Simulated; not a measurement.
# Is YTl in the Bh ordering a stable metal?, part 3 of 3

Question: is the lattice of YTl in the Bh ordering stable, and if so, what are its coupling constant and resistivity?

DFT LDA, scalar-relativistic, plane waves, PAW.

So far, lowest on path (cm⁻¹): step 5 (phonons by linear response: q 2×2×1, k 6×6×3) -15.7. The relaxed cell has a = 3.593, c = 4.810 Å (conventional setting).

The structure was built from a prototype and need not be the compound's stable phase.

### Step 6. Phonons: q 3×3×2, k 9×9×4

An imaginary mode on so few k-points may come from the sampling, so the phonons are repeated with another q and k mesh.

Contents of input.yaml:

```yaml
crystal:
  lattice:
    - [3.5930178662, 0.0, 0.0]
    - [-1.7965089331, 3.1116447484, 0.0]
    - [0.0, 0.0, 4.8104920854]
  atoms:
    - { symbol: Tl, position: [0.3333333333, 0.6666666667, 0.25] }
    - { symbol: "Y", position: [0.6666666667, 0.3333333333, 0.75] }
kpoints:
  mp_grid: { grid: [9, 9, 4] }
hamiltonian:
  xc: lda
scf:
  occupations: { method: methfessel_paxton, width: 0.2 }
output:
  eigenvalues: true
phonons:
  method: dfpt
  qmesh: [3, 3, 2]
  temperatures: { t_max: 1000, t_step: 50 }
  qpath:
    path:
      - [[0.0, 0.0, 0.0], [0.5, 0.0, 0.0], [0.33333333, 0.33333333, 0.0], [0.0, 0.0, 0.0], [0.0, 0.0, 0.5], [0.5, 0.0, 0.5], [0.33333333, 0.33333333, 0.5], [0.0, 0.0, 0.5]]
      - [[0.5, 0.0, 0.5], [0.5, 0.0, 0.0]]
      - [[0.33333333, 0.33333333, 0.5], [0.33333333, 0.33333333, 0.0]]
    npoints: 10
```

Command:

```bash
$ dft run input.yaml --threads 4 --pin off --max-ram 8192MiB --backend cpu --events-out ev --progress --plain --runs-dir out
```

Numbers of over 12 decimals in the logs are rounded to 6 here.

The program printed:

```text
Warning: phonons: the dynamical matrix that this run interpolates holds no multipole term above the dipole-dipole one, and a site of this crystal is no centre of inversion, so its interpolated transverse optical and acoustic branches and sound speeds can stay off near Gamma, and the density of states and the thermodynamics with them. What a run solves at a wave vector of phonons.qpoints, Gamma apart, where the deck admits one, is free of this, and under fd what a larger phonons.supercell samples
[...]
Crystal: 2 atoms, lattice volume = 53.782 Å³
Basis set: ecut = 420 eV, 1013 PW (Γ), exchange–correlation on 50×50×72 points (8 copies of the dense FFT grid, shifted against one another)
Bands: 16, of which v1, the nominal top of the filled ones, is band 12 counted from 1 (11 counted from 0)
Symmetry: 12 space group operations
k-points: 36 of 324 (time reversal used)
[...]
SCF iter   1: F=—  HF=-14892.796493 eV  |F-HF|=—  |Δ(HF+E_count)|=         —  Δρ=5.68e-3  dr2=8.36e-3  ethr=1.77e-3  ⟨swp⟩=5.1  Hψ=2540  notcnv=0
[...]
SCF iter   9: F=-14892.793556 eV  HF=-14892.793556 eV  |F-HF|=0.00e0  |Δ(HF+E_count)|=  6.18e-11  S|Δr|=    0.00e0  Δρ=7.21e-8  dr2=2.22e-12  ethr=1.00e-12  ⟨swp⟩=5.8  Hψ=2514  notcnv=0
SCF 1 converged in 9 iterations: F = -14892.793556 eV  dr2 = 2.22e-12
[...]
SCF iter   1: F=—  HF=-14892.793560 eV  |F-HF|=—  |Δ(HF+E_count)|=         —  Δρ=4.15e-7  dr2=1.58e-10  ethr=1.15e-7  ⟨swp⟩=3.0  Hψ=4325  notcnv=0
eigensolver tolerance schedule: the retry pair's looser diagonalisation over-reported the residual by 174904.51 of it (diagonalisation noise at an unbounded share of the residual, at the tolerance the schedule requests for it); recorded, not acted on — ethr = c·dr2/N_el stays at c = 1.0e-1
[...]
SCF iter   2: F=—  HF=-14892.793556 eV  |F-HF|=—  |Δ(HF+E_count)|=   3.65e-6  S|Δr|=    0.00e0  Δρ=4.34e-7  dr2=3.76e-10  ethr=1.00e-12  ⟨swp⟩=3.3  Hψ=1480  notcnv=0
[...]
SCF iter   5: F=-14892.793556 eV  HF=-14892.793556 eV  |F-HF|=1.82e-12  |Δ(HF+E_count)|=  7.28e-12  S|Δr|=    0.00e0  Δρ=1.67e-8  dr2=1.70e-13  ethr=1.00e-12  ⟨swp⟩=2.0  Hψ=1150  notcnv=0
SCF 2 converged in 5 iterations: F = -14892.793556 eV  dr2 = 1.70e-13
[...]
SCF converged after 9 iterations
[...]
Free energy (F): -14892.793556 eV
[...]
Internal energy: -14892.794387 eV  (E = F + TS)
E sigma→0 (E₀):  -14892.793764 eV
Entropy (-TS):   0.000831 eV (0.415 meV/atom)
Fermi energy:    11.349578 eV
[...]
--- Band table (eV; the first three rows and the last of 36) ---
  k-point 0: bands = [... 8 lower, 0.0850, 2.4056, 10.0265, 11.2077, 12.7555, 12.7555, 14.8478, 14.8478]
  k-point 1: bands = [... 8 lower, 0.0889, 2.8343, 8.3174, 12.0175, 12.9313, 12.9313, 14.6728, 14.6728]
  k-point 2: bands = [... 8 lower, 0.0912, 3.4265, 7.0347, 12.3362, 13.1717, 13.1717, 14.4261, 14.4261]
  k-point 35: bands = [... 8 lower, 0.1221, 5.9040, 9.5010, 10.4301, 11.3123, 11.8098, 14.1557, 15.8775]
[...]
ASR residual: 7.375e-5 → 0.000e0 eV/Å²; symmetrization residual: 7.812e-6 eV/Å²
  ASR residual per site (eV/Å²): 7.37e-5 5.41e-5
  Γ frequencies (cm⁻¹): 0.00 0.00 0.00 82.82 82.82 164.59
--- Phonons (arbitrary-q DFPT): 6 irreducible q on the 3×3×2 mesh ---
[...]
q = [0.0000, 0.0000, -0.5000] (star 1, 4 solved perturbations in 222 linear systems a pass and spin channel, the states on 75 of 324 k-point pairs; hermiticity 2.70e-12, symmetrization 2.18e-12): 41.69 41.69 62.37 62.37 94.21 137.03
[...]
interpolated dispersion: 93 rows × 6 modes
[...]
```

It took 46 s on 4 threads of Intel Xeon Platinum 8488C (Sapphire Rapids), shared host; peak memory 0.67 GiB; 2.9 min of CPU time.

This step gave:

- share of imaginary modes in the plain interpolation between solved wavevectors: 0.0423
- highest frequency, solved or plainly interpolated: 164.6 cm⁻¹

Solved on the 3×3×2 mesh alone; all other wavevectors are interpolated. Phonon branches along the path, in cm⁻¹:

| point | branch 1 | branch 2 | branch 3 | branch 4 | branch 5 | branch 6 |
| --- | --- | --- | --- | --- | --- | --- |
| Γ | 0 | 0 | 0 | 83 | 83 | 165 |
| halfway | 12 | 47 | 47 | 99 | 120 | 152 |
| M | 22 | 59 | 78 | 113 | 138 | 152 |
| halfway | 36 | 56 | 85 | 122 | 136 | 149 |
| K | 46 | 54 | 92 | 134 | 137 | 140 |
| halfway | 28 | 47 | 56 | 105 | 126 | 149 |
| Γ | 0 | 0 | 0 | 83 | 83 | 165 |
| halfway | 24 | 24 | 59 | 75 | 75 | 154 |
| A | 42 | 42 | 62 | 62 | 94 | 137 |
| halfway | 30 | 44 | 78 | 93 | 127 | 129 |
| L | -26 | 48 | 77 | 109 | 122 | 156 |
| halfway | -43 | 57 | 72 | 114 | 121 | 153 |
| H | -52 | 62 | 68 | 118 | 121 | 152 |
| halfway | 14 | 49 | 76 | 100 | 127 | 134 |
| A | 42 | 42 | 62 | 62 | 94 | 137 |
| jump to L | -26 | 48 | 77 | 109 | 122 | 156 |
| halfway | 33 | 37 | 81 | 111 | 128 | 154 |
| M | 22 | 59 | 78 | 113 | 138 | 152 |
| jump to H | -52 | 62 | 68 | 118 | 121 | 152 |
| halfway | -11 | 58 | 79 | 127 | 128 | 147 |
| K | 46 | 54 | 92 | 134 | 137 | 140 |

The phonon branches as a text plot (rows in cm⁻¹):

```
    160 |***               *****
    151 |   ** ****      **     *       **********     ********
    142 |     ***  ******        *     *                       **
    133 |    *   ****** *         *****           *****   **   **
    124 |   *         *  *            **************   ***  ***
    115 |      ****    ** *          *     *******       ****
    106 |    **          *          *  ****         *  **
     97 |  **             *       **  *           *  **
     88 |***       ****    **    *   *             *           **
     79 |      ****    *     ***    ********      ***  *****  *
     70 |               *       **          ******   **     **
     61 |    ******               **        *****     *    ****
     52 |    **    *******     *         ***     **    *  *    **
     43 |   *      ***** **       *******          **** *       *
     34 |  *      *     *        *  ***             *    *     *
     25 | **   ***       * *  * *                  *      **
     16 |** ***           * *  *                  *
      7 |* *               ** *        *                *
     -2 |**                 **
    -11 |                                                     *
    -20 |                               **
    -29 |                                 *            *
    -38 |                                  *     *           *
    -47 |                                   *****           *
         Γ      M   K        Γ    A       L   H       A|L  M|H  K
```

Lowest modes at the softest wavevector of the mesh. The modes at q = (0.333, 0.333, 0.500) (shares of kinetic energy by element, %) (negative means imaginary):

| mode | frequency (cm⁻¹) | Tl % | Y % |
| --- | --- | --- | --- |
| 1 | -51.6 | 77 | 23 |
| 2 | 62.3 | 100 | 0 |
| 3 | 67.6 | 77 | 23 |
| 4 | 117.5 | 0 | 100 |
| 5 | 120.8 | 23 | 77 |
| 6 | 151.6 | 23 | 77 |

Displacements in mode 1 (-51.6 cm⁻¹), the largest set to 1, in the home cell (x, y, z of the real part, then of the imaginary part):
```
Tl1 -0.73  0.42  0.00 -0.42 -0.73  0.00
Y2   0.00  0.00 -1.00  0.00  0.00  0.00
```

Displacements in mode 3 (67.6 cm⁻¹), the largest set to 1, in the home cell (x, y, z of the real part, then of the imaginary part):
```
Tl1  0.00  0.00 -1.00  0.00  0.00  0.00
Y2  -0.50  0.29  0.00  0.29  0.50  0.00
```

The modes has structure finer than the step of the table below, so its rows give means over 10 cm⁻¹, whole bins alone (the curve runs from -60.1 to 180 cm⁻¹). Peaks (cm⁻¹: height): Tl 28.8: 0.0539, 52.9: 0.0472, 77.0: 0.0674, 146.4: 0.012; Y 77.0: 0.0186, 111.7: 0.0462, 123.8: 0.0609, 147.9: 0.0580.

Phonopy on the run's constants, 19x19x11 mesh, Gaussian sigma 2.0 cm⁻¹. Modes against wavenumber; means over each step; values in 1/cm⁻¹/cell:

| wavenumber (cm⁻¹) | Tl | Y |
| --- | --- | --- |
| -50 | 0.00128 | 3.6e-4 |
| -40 | 0.00417 | 0.00100 |
| -30 | 0.00508 | 0.00110 |
| -20 | 0.00562 | 0.00105 |
| -10 | 0.00425 | 7.1e-4 |
| 0 | 0.00186 | 4.1e-4 |
| 10 | 0.00592 | 0.00155 |
| 20 | 0.0207 | 0.00423 |
| 30 | 0.0407 | 0.00616 |
| 40 | 0.0369 | 0.00353 |
| 50 | 0.0437 | 0.00304 |
| 60 | 0.0201 | 0.00204 |
| 70 | 0.0266 | 0.00905 |
| 80 | 0.0414 | 0.0139 |
| 90 | 0.00610 | 0.0131 |
| 100 | 0.00340 | 0.0209 |
| 110 | 0.00384 | 0.0405 |
| 120 | 0.00514 | 0.0434 |
| 130 | 0.00449 | 0.0443 |
| 140 | 0.00666 | 0.0344 |
| 150 | 0.0101 | 0.0488 |
| 160 | 0.00199 | 0.00631 |
| 170 | 5.5e-5 | 1.2e-4 |

No LO-TO term; unit eigenvectors of the mass-weighted matrix. Modes at Γ, with each element's share of the kinetic energy:

| mode | frequency (cm⁻¹) | symmetry | Tl % | Y % |
| --- | --- | --- | --- | --- |
| 1 | 0.0 | unnamed | 70 | 30 |
| 2 | 0.0 | unnamed | 70 | 30 |
| 3 | 0.0 | unnamed | 70 | 30 |
| 4 | 82.8 | E' | 30 | 70 |
| 5 | 82.8 | E' | 30 | 70 |
| 6 | 164.6 | A2'' | 30 | 70 |

Displacements in mode 5 (82.8 cm⁻¹), the largest set to 1:
```
Tl1 -0.13 -0.43  0.00
Y2   0.31  1.00  0.00
```

Displacements in mode 6 (164.6 cm⁻¹), the largest set to 1:
```
Tl1  0.00  0.00 -0.44
Y2   0.00  0.00  1.00
```

Among the solved wavevectors the lowest mode, translations apart, is -51.6 cm⁻¹, imaginary.

### Step 7. Results

```
phonon run of the rows without a label of their own : LDA, q 3×3×2, k 9×9×4
softest mode on the q mesh                          : -51.6 cm⁻¹ at q = (0.333, 0.333, 0.5)
highest frequency, solved or plainly interpolated   : 165 cm⁻¹
```

In words: The lattice is dynamically unstable at this level: a mode at q = (0.333, 0.333, 0.5) is imaginary, 51.6i cm⁻¹, so no harmonic coupling constant or resistivity is defined for this structure. These meshes are coarse, and single modes of a metal can move by tens of cm⁻¹ with the k mesh. The coarser mesh found an imaginary mode at another wavevector, which this mesh lacks. Spin–orbit coupling, left out here, matters for Tl. The structure was built by hand as an ordered model, and its stability against other phases was not tested.

[Logs are printed without paths, hosts, clocks, repeated set-up lines and the standing remarks that a program may print on its own settings, such as how far it seeks lower states.]

[Hosts, paths, dates, database ids (printed as entryN), source tags and the programs' standing remarks are cut or masked in the printed files.]
